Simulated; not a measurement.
# Gaps and decay in ZnSe/CdS stacks, part 2 of 5

Aim: gap, minibands and decay constants of ZnSe/CdS superlattices of several periods. The crystals are ZnSe zinc blende(001) and CdS zinc blende(001), on a common net of side 4.059 Å (+0.0 % and -3.4 % against typed lattice constants near PBE's). Layer spacings come from each crystal relaxed along the normal on that net, and the joins take bond lengths estimated from both crystals. The stacks are then relaxed. The first steps treat the bulk crystals alone. LDA has lattice constants of its own, so the true strain differs.

LDA DFT, plane waves, PAW files (the session's first sound run).

So far, gap on the k-mesh (eV): step 3 (band edges, strain 0.0001, crystal ZnSe zinc blende(001)) 0.992.

### Step 4. Relaxing along the normal, strain -0.0336, crystal CdS zinc blende(001)

System of this step: CdS. The structure is tetragonal, space group I-4m2 (No. 119). Conventional cell: a = 4.059 Å, b = 4.059 Å, c = 6.080 Å, α = 90.00°, β = 90.00°, γ = 90.00°. Cd has 4 S at 2.54 Å nearest. Nearest to S lie 4 Cd at 2.54 Å. Farther neighbours and most contacts between anions are not listed.

The crystal is held to the common net and relaxed along the normal.

input.yaml reads:

```yaml
crystal:
  lattice:
    - [4.059, 0.0, 0.0]
    - [0.0, 4.059, 0.0]
    - [0.0, 0.0, 6.0797950052]
  atoms:
    - { symbol: Cd, position: [0.0, 0.0, 0.0] }
    - { symbol: S, position: [0.5, 0.0, 0.25] }
    - { symbol: Cd, position: [0.5, 0.5, 0.5] }
    - { symbol: S, position: [0.0, 0.5, 0.75] }
kpoints:
  mp_grid: { grid: [6, 6, 4] }
scf:
  occupations: { method: fixed }
  max_iter: 120
hamiltonian:
  xc: lda
output: {}
relax:
  f_tol: 0.01
  max_steps: 40
  cell: { fix: [a, b, angles] }
```

Launch:

```console
dft run input.yaml --threads 4 --pin off --max-ram 10240MiB --backend cpu --events-out ev --progress --plain --runs-dir out
```

Numbers of over 12 decimals in the logs are rounded to 6 here.

Log:

```text
[...]
Crystal: 4 atoms, lattice volume = 100.168 Å³
Basis set: ecut = 420 eV, 1957 PW (Γ)
Bands: 32, of which v1, the nominal top of the filled ones, is band 26 counted from 1 (25 counted from 0)
Symmetry: 16 space group operations
[...]
k-points: 30 of 144 (time reversal used)
[...]
SCF iter   1: F=—  HF=-17977.245935 eV  |F-HF|=—  |Δ(HF+E_count)|=         —  Δρ=8.40e-3  dr2=7.09e-2  ethr=1.77e-3  ⟨swp⟩=4.9  Hψ=3245  notcnv=0  defer=110
[...]
SCF iter   7: F=-17977.223079 eV  HF=-17977.223079 eV  |F-HF|=2.47e-9  |Δ(HF+E_count)|=   1.34e-7  Δρ=2.57e-6  dr2=6.24e-9  ethr=1.92e-10  ⟨swp⟩=4.0  Hψ=2906  notcnv=0
SCF 1 converged in 7 iterations: F = -17977.223079 eV  dr2 = 6.24e-9
[...]
relax step   1: F+E_penalty+E_count = -17977.22307872 eV  Δ(F+E_penalty+E_count) = +0.000e0 eV  max|allowed force component| = 1.995e-17 eV/Å  Δτ_max = 0.0000 Å  P = -3.063 GPa  Ω = 100.168 Å³  fix = [a, b, alpha, beta, gamma]  reactions: a -2.550, b -2.550 GPa  (7 SCF iters, dr2 threshold 1.00e-7 eV, accepted)
Crystal: 4 atoms, lattice volume = 95.934 Å³
Basis set: ecut = 420 eV, 1875 PW (Γ)
[...]
SCF iter   6: F=-17977.286396 eV  HF=-17977.286396 eV  |F-HF|=8.52e-9  |Δ(HF+E_count)|=   4.86e-7  Δρ=5.82e-6  dr2=2.91e-8  ethr=7.69e-10  ⟨swp⟩=4.0  Hψ=2694  notcnv=0
SCF 2 converged in 6 iterations: F = -17977.286396 eV  dr2 = 2.91e-8
relax step   2: F+E_penalty+E_count = -17977.28639638 eV  Δ(F+E_penalty+E_count) = -6.332e-2 eV  max|allowed force component| = 1.344e-16 eV/Å  Δτ_max = 0.0000 Å  P = -0.394 GPa  Ω = 95.934 Å³  energy of the carried Pulay correction = +4.313e-4 eV  fix = [a, b, alpha, beta, gamma]  reactions: a -0.284, b -0.284 GPa  (6 SCF iters, dr2 threshold 4.00e-7 eV, accepted)
Crystal: 4 atoms, lattice volume = 95.190 Å³
[...]
SCF iter   4: F=-17977.287816 eV  HF=-17977.287816 eV  |F-HF|=1.12e-7  |Δ(HF+E_count)|=   1.03e-7  Δρ=1.87e-5  dr2=3.36e-7  ethr=7.69e-10  ⟨swp⟩=3.0  Hψ=3585  notcnv=0
SCF 3 converged in 4 iterations: F = -17977.287816 eV  dr2 = 3.36e-7
relax step   3: F+E_penalty+E_count = -17977.28781590 eV  Δ(F+E_penalty+E_count) = -1.420e-3 eV  max|allowed force component| = 1.175e-16 eV/Å  Δτ_max = 0.0000 Å  P = +0.138 GPa  Ω = 95.190 Å³  energy of the carried Pulay correction = +5.091e-4 eV  fix = [a, b, alpha, beta, gamma]  reactions: a +0.189, b +0.189 GPa  (4 SCF iters, dr2 threshold 4.00e-7 eV, accepted)
[...]
SCF iter   6: F=-17977.287271 eV  HF=-17977.287271 eV  |F-HF|=3.64e-12  |Δ(HF+E_count)|=  1.82e-11  Δρ=9.60e-8  dr2=6.18e-12  ethr=1.00e-12  ⟨swp⟩=4.0  Hψ=3178  notcnv=0
SCF 4 converged in 6 iterations: F = -17977.287271 eV  dr2 = 6.18e-12
relax step   4: F+E_penalty+E_count = -17977.28727119 eV  Δ(F+E_penalty+E_count) = +5.447e-4 eV  max|allowed force component| = 1.080e-16 eV/Å  Δτ_max = 0.0000 Å  P = +0.139 GPa  Ω = 95.190 Å³  fix = [a, b, alpha, beta, gamma]  reactions: a +0.190, b +0.190 GPa  stress off target by 3.62e-2 GPa on what of the cell is left free  SCF on the basis re-selected at this cell (its energy is not comparable with the rows above)  (6 SCF iters)
[...]
SCF converged after 6 iterations
Free energy (F): -17977.287271 eV
[...]
Internal energy: -17977.287271 eV  (E = F + TS)
E sigma→0 (E₀):  -17977.287271 eV
Fermi energy:    7.242334 eV
[...]
--- Stress (GPa, compression-positive) ---
        0.189725      -0.000000       0.000000
       -0.000000       0.189725       0.000000
        0.000000       0.000000       0.036197
  P = ⅓ Tr σ = 0.1385 GPa (1.385 kbar)
--- Relaxed structure (3 steps of the walk, 3 accepted, 1 SCFs on fresh bases) ---
[...]
cell:  # Å, volume = 95.1897 Å³
    - [4.059, 0.0, 0]
    - [0.0, 4.059, 0]
    - [0, 0, 5.777660]
  atoms:
    - { symbol: Cd, position: [0, 0, 0] }
    - { symbol: S, position: [0.5, 0, 0.250000] }
    - { symbol: Cd, position: [0.5, 0.5, 0.500000] }
    - { symbol: S, position: [0, 0.5, 0.750000] }
```

Run time: 7.3 s. Hardware: 4 threads of Arm Neoverse V1, shared host; peak memory 0.38 GiB.

Relaxation path:

```
step  energy less that of the first step (eV)  largest force component (eV/Å)  pressure (GPa)  volume (Å³)
   1                                   0.0000                          0.0000           -3.06       100.17
   2                                  -0.0633                          0.0000           -0.39        95.93
   3                                  -0.0647                          0.0000            0.14        95.19
  4*                                  -0.0642                          0.0000            0.14        95.19
```

Relaxation steps marked * repeat the geometry before them on a plane-wave basis chosen anew for their cell, so energy and pressure can jump there.

Forces are held to the 16 operations that the run works with; a distortion that breaks them can't arise in this run.

```csv
"conventional cell, symmetrised",before,after,change
a (Å),4.059,4.059,+0.0 %
b (Å),4.059,4.059,+0.0 %
c (Å),6.080,5.778,-5.0 %
volume (Å³/atom),25.04,23.80,-5.0 %
```

Final coordinates:

```xyz
4
Lattice="4.0590 0.0000 0.0000 0.0000 4.0590 0.0000 0.0000 0.0000 5.7777" Properties=species:S:1:pos:R:3 pbc="T T T"
Cd    0.0000    0.0000    0.0000
S     2.0295    0.0000    1.4444
Cd    2.0295    2.0295    2.8888
S     0.0000    2.0295    4.3332
```

This step gave:

```
free energy  : -17977.2873 eV
Fermi energy : 7.242 eV
pressure     : 0.1385 GPa
```

### Step 5. Band edges, strain -0.0336, crystal CdS zinc blende(001)

The band edges of the next crystal.

Edit input.yaml of step 4 so:

```diff
@@ -4,3 +4,3 @@
     - [0.0, 4.059, 0.0]
-    - [0.0, 0.0, 6.0797950052]
+    - [0.0, 0.0, 5.7776603917]
   atoms:
@@ -12,2 +12,3 @@
   mp_grid: { grid: [6, 6, 4] }
+  band_path: { path: [VBM, CBM], npoints: 24 }
 scf:
@@ -17,6 +18,7 @@
   xc: lda
-output: {}
-relax:
-  f_tol: 0.01
-  max_steps: 40
-  cell: { fix: [a, b, angles] }
+output:
+  eigenvalues: true
+checkpoint:
+  write: CdS.run
+  compress: false
+  write_wavefunctions: false
```

Log:

```text
[...]
Crystal: 4 atoms, lattice volume = 95.190 Å³
Basis set: ecut = 420 eV, 1875 PW (Γ)
Bands: 32, of which v1, the nominal top of the filled ones, is band 26 counted from 1 (25 counted from 0)
Symmetry: 16 space group operations
[...]
k-points: 30 of 144 (time reversal used)
[...]
SCF iter   1: F=—  HF=-17977.307839 eV  |F-HF|=—  |Δ(HF+E_count)|=         —  Δρ=8.42e-3  dr2=6.38e-2  ethr=1.77e-3  ⟨swp⟩=4.9  Hψ=3242  notcnv=0  defer=116
[...]
SCF iter   7: F=-17977.287271 eV  HF=-17977.287271 eV  |F-HF|=1.88e-9  |Δ(HF+E_count)|=   1.03e-7  Δρ=2.12e-6  dr2=4.03e-9  ethr=1.92e-10  ⟨swp⟩=7.2  Hψ=3474  notcnv=0
SCF 1 converged in 7 iterations: F = -17977.287271 eV  dr2 = 4.03e-9
[...]
SCF converged after 7 iterations
Free energy (F): -17977.287271 eV
[...]
Internal energy: -17977.287271 eV  (E = F + TS)
E sigma→0 (E₀):  -17977.287271 eV
Fermi energy:    7.242344 eV
[...]
--- Band table (eV; the first three rows and the last of 30) ---
  k-point 0: bands = [... 22 lower, 5.1839, 7.2209, 7.2423, 7.2423, 8.1856, 10.4957, 11.4677, 13.5556, ... 2 higher]
  k-point 1: bands = [... 22 lower, 5.4468, 6.1154, 6.8804, 6.8804, 9.3923, 10.7026, 11.5495, 12.8652, ... 2 higher]
  k-point 2: bands = [... 22 lower, 6.1182, 6.1182, 6.1182, 6.1182, 10.6826, 10.6826, 11.8495, 11.8495, ... 2 higher]
  k-point 29: bands = [... 22 lower, 4.7130, 4.7130, 4.8385, 4.8385, 12.4417, 12.4417, 12.6480, 12.6480, ... 2 higher]
```

Elapsed: 9 s, on 4 threads; peak memory 0.36 GiB.

Numbers from this step:

```
gap on the k-mesh : 0.9433 eV
gap on path       : 0.9433 eV, by band count; negative where bands overlap
```

Levels at VBM (eV): -7.94, -7.93, -7.93, -7.72, -7.54, -7.54, -7.39, -7.39, -7.29, -6.91, -4.28, -2.06, -2.06, -0.02, 0.00, 0.00, 0.94, 3.25, 4.23, 6.31, 6.32, 6.32.

The searched edges give 0.943 eV, as on the mesh.

### Step 6. Relaxation, stack ZnSe 2 / CdS 8, atomic layers of each crystal 2×8

System of this step: ZnSe (2) / CdS (8). The cell holds 10 atoms: 1 Se, 1 Zn, 4 S and 4 Cd. Cell: a = 4.059 Å, b = 4.059 Å, c = 14.464 Å, α = 81.9°, β = 81.9°, γ = 90.0°. Regions: 0: ZnSe, 2 atoms (1 Se and 1 Zn); 1: CdS, 8 atoms (4 S and 4 Cd). The structure's axis is c.

The stack is relaxed at a fixed cell, since the spacings at the joins were only estimated. The total length stays as laid.

input.yaml reads:

```yaml
crystal:
  lattice:
    - [4.059, 0.0, 0.0]
    - [0.0, 4.059, 0.0]
    - [2.0295, 2.0295, 14.1768288265]
  atoms:
    - { symbol: Se, position: [0.5, 0.0, 0.0] }
    - { symbol: Zn, position: [0.4528076699, 0.4528076699, 0.0943846602] }
    - { symbol: S, position: [-0.0835235598, 0.4164764402, 0.1670471196] }
    - { symbol: Cd, position: [-0.1344663735, -0.1344663735, 0.2689327469] }
    - { symbol: S, position: [0.3145908129, -0.1854091871, 0.3708183742] }
    - { symbol: Cd, position: [0.2636479993, 0.2636479993, 0.4727040015] }
    - { symbol: S, position: [-0.2872948144, 0.2127051856, 0.5745896288] }
    - { symbol: Cd, position: [-0.338237628, -0.338237628, 0.676475256] }
    - { symbol: S, position: [0.1108195583, -0.3891804417, 0.7783608833] }
    - { symbol: Cd, position: [0.0598767447, 0.0598767447, 0.8802465106] }
kpoints:
  mp_grid: { grid: [6, 6, 2] }
scf:
  occupations: { method: fixed }
  max_iter: 120
hamiltonian:
  xc: lda
output:
  eigenvalues: false
  forces: true
relax:
  f_tol: 0.02
  max_steps: 40
```

Log:

```text
Warning: crystal.symmetry: narrowed to the stabiliser of the k-point mesh — unitary ops 4 → 1; excluded 3 operations that carry a point of the 6×6×2 mesh (shift [0, 0, 0]) off the mesh (the run samples exactly the mesh kpoints.mp_grid names, as under crystal.symmetry.detect: false, and its converged state has the mesh's symmetry, not the crystal's; ε∞, the Born charges and the force constants of a linear response (`dielectric:` by the response, `phonons.method: dfpt`) are averaged over those of the crystal's operations that the state keeps within a tolerance, where `mesh_tensors`, `unaveraged_element` or `gamma_mean_max_change_ev_ang2` stands beside them; [rest of the remark cut]
settings of this run that can trade accuracy for cost: output.eigenvalues: false. Do not mix this run's numbers with those of runs without the same settings; the input reference describes each key
[...]
Crystal: 10 atoms, lattice volume = 233.570 Å³
Basis set: ecut = 420 eV, 4571 PW (Γ)
Bands: 80, of which v1, the nominal top of the filled ones, is band 66 counted from 1 (65 counted from 0)
Symmetry: 1 space group operations
k-points: 40 of 72 (time reversal used)
[...]
SCF iter   1: F=—  HF=-44585.378406 eV  |F-HF|=—  |Δ(HF+E_count)|=         —  Δρ=7.98e-3  dr2=1.40e-1  ethr=1.77e-3  ⟨swp⟩=4.9  Hψ=9173  notcnv=0  defer=448
[...]
SCF iter   7: F=-44585.335360 eV  HF=-44585.335359 eV  |F-HF|=9.53e-8  |Δ(HF+E_count)|=   4.53e-6  Δρ=1.04e-5  dr2=3.72e-7  ethr=7.58e-9  ⟨swp⟩=3.4  Hψ=8331  notcnv=0
SCF 1 converged in 7 iterations: F = -44585.335360 eV  dr2 = 3.72e-7
[...]
relax step   1: F+E_penalty+E_count = -44585.33535955 eV  Δ(F+E_penalty+E_count) = +0.000e0 eV  max|allowed force component| = 6.606e-1 eV/Å  Δτ_max = 0.0000 Å  (7 SCF iters, dr2 threshold 1.00e-5 eV, accepted)
[...]
SCF iter   6: F=-44585.392372 eV  HF=-44585.392373 eV  |F-HF|=1.55e-6  |Δ(HF+E_count)|=   6.52e-6  Δρ=3.83e-5  dr2=5.68e-6  ethr=2.07e-8  ⟨swp⟩=4.0  Hψ=10633  notcnv=0
SCF 2 converged in 6 iterations: F = -44585.392372 eV  dr2 = 5.68e-6
[...]
relax step   2: F+E_penalty+E_count = -44585.39237152 eV  Δ(F+E_penalty+E_count) = -5.701e-2 eV  max|allowed force component| = 3.656e-1 eV/Å  Δτ_max = 0.1134 Å  (6 SCF iters, dr2 threshold 2.73e-5 eV, accepted)
SCF iter   1: F=—  HF=-44585.409725 eV  |F-HF|=—  |Δ(HF+E_count)|=         —  Δρ=1.71e-3  dr2=3.80e-3  ethr=8.72e-5  ⟨swp⟩=4.9  Hψ=6388  notcnv=0  defer=478
[...]
SCF iter   5: F=-44585.408796 eV  HF=-44585.408798 eV  |F-HF|=2.04e-6  |Δ(HF+E_count)|=   9.63e-6  Δρ=3.15e-5  dr2=2.18e-6  ethr=6.33e-9  ⟨swp⟩=4.9  Hψ=10650  notcnv=0
SCF 3 converged in 5 iterations: F = -44585.408796 eV  dr2 = 2.18e-6
relax step   3: F+E_penalty+E_count = -44585.40879601 eV  Δ(F+E_penalty+E_count) = -1.642e-2 eV  max|allowed force component| = 1.209e-1 eV/Å  Δτ_max = 0.0389 Å  (5 SCF iters, dr2 threshold 8.35e-6 eV, accepted)
[...]
relax step   4: F+E_penalty+E_count = -44585.41028360 eV  Δ(F+E_penalty+E_count) = -1.488e-3 eV  max|allowed force component| = 2.113e-2 eV/Å  Δτ_max = 0.0084 Å  (5 SCF iters, dr2 threshold 1.60e-6 eV, accepted)
SCF iter   1: F=—  HF=-44585.410123 eV  |F-HF|=—  |Δ(HF+E_count)|=         —  Δρ=8.01e-5  dr2=8.43e-6  ethr=1.56e-7  ⟨swp⟩=2.5  Hψ=5785  notcnv=0  defer=480
[...]
SCF iter   4: F=-44585.410376 eV  HF=-44585.410376 eV  |F-HF|=8.54e-8  |Δ(HF+E_count)|=   6.90e-8  Δρ=6.12e-6  dr2=7.87e-8  ethr=7.58e-11  ⟨swp⟩=4.9  Hψ=10555  notcnv=0
SCF 5 converged in 4 iterations: F = -44585.410376 eV  dr2 = 7.87e-8
relax step   5: F+E_penalty+E_count = -44585.41037601 eV  Δ(F+E_penalty+E_count) = -9.241e-5 eV  max|allowed force component| = 7.108e-3 eV/Å  Δτ_max = 0.0019 Å  (4 SCF iters, accepted)
SCF converged after 4 iterations
Free energy (F): -44585.410376 eV
[...]
Internal energy: -44585.410376 eV  (E = F + TS)
E sigma→0 (E₀):  -44585.410376 eV
Fermi energy:    7.293728 eV
[...]
--- Forces (eV/Å), atoms counted from 1 ---
  atom   1  Se    -0.00000021    -0.00000033    -0.00159837
  atom   2  Zn    -0.00000368    -0.00000074     0.00004368
  atom   3  S      0.00000111     0.00000047     0.00209081
  atom   4  Cd     0.00000278    -0.00000008    -0.00633035
  atom   5  S     -0.00000201     0.00000011     0.00712512
  atom   6  Cd     0.00000123    -0.00000054    -0.00666488
  atom   7  S     -0.00000170     0.00000056     0.00658438
  atom   8  Cd     0.00000250    -0.00000091    -0.00686104
  atom   9  S     -0.00000230    -0.00000017     0.00684756
  atom  10  Cd     0.00000208     0.00000052    -0.00106193
  max |Σ_I F_I| component: 1.75e-4 eV/Å
--- Relaxed structure (5 steps of the walk, 5 accepted, 0 SCFs on fresh bases) ---
  F+E_penalty+E_count = -44585.41037601 eV   max|allowed force component| = 7.108e-3 eV/Å
  atoms:
    - { symbol: Se, position: [0.503193, 0.00319328, -0.00638446] }
    - { symbol: Zn, position: [0.456676, 0.456682, 0.086635] }
    - { symbol: S, position: [-0.084671, 0.415334, 0.169329] }
    - { symbol: Cd, position: [-0.135757, -0.135759, 0.271515] }
    - { symbol: S, position: [0.313470, -0.186531, 0.373058] }
    - { symbol: Cd, position: [0.262662, 0.262657, 0.474681] }
    - { symbol: S, position: [-0.288104, 0.211896, 0.576211] }
    - { symbol: Cd, position: [-0.338906, -0.338909, 0.677819] }
    - { symbol: S, position: [0.110267, -0.389732, 0.779471] }
    - { symbol: Cd, position: [0.059389, 0.059390, 0.881225] }
[...]
```

Wall time 62 s (4 threads); peak memory 0.95 GiB; 4.1 min of CPU time.

Relaxation path:

```csv
step,energy less that of the first step (eV),largest force component (eV/Å)
1,0.0000,0.6606
2,-0.0570,0.3656
3,-0.0734,0.1209
4,-0.0749,0.0211
5,-0.0750,0.0071
```

The atoms that moved most (Å):

```csv
atom,dx,dy,dz,length
Zn2,0.000,0.000,-0.110,0.110
Se1,0.000,0.000,-0.091,0.091
Cd4,0.000,0.000,0.037,0.037
S3,0.000,0.000,0.032,0.032
S5,0.000,0.000,0.032,0.032
Cd6,0.000,0.000,0.028,0.028
S7,0.000,0.000,0.023,0.023
Cd8,0.000,0.000,0.019,0.019
```

This step gave:

- free energy: -44585.4104 eV
- Fermi energy: 7.294 eV

The largest force component on a free atom ends at 0.0071 eV/Å.

(Part 2 of 5 ends here.)

[Logs are printed without paths, hosts, clocks, repeated set-up lines and the standing remarks that a program may print on its own settings, such as how far it seeks lower states.]

[Hosts, paths, dates, database ids (printed as entryN), source tags and the programs' standing remarks are cut or masked in the printed files.]
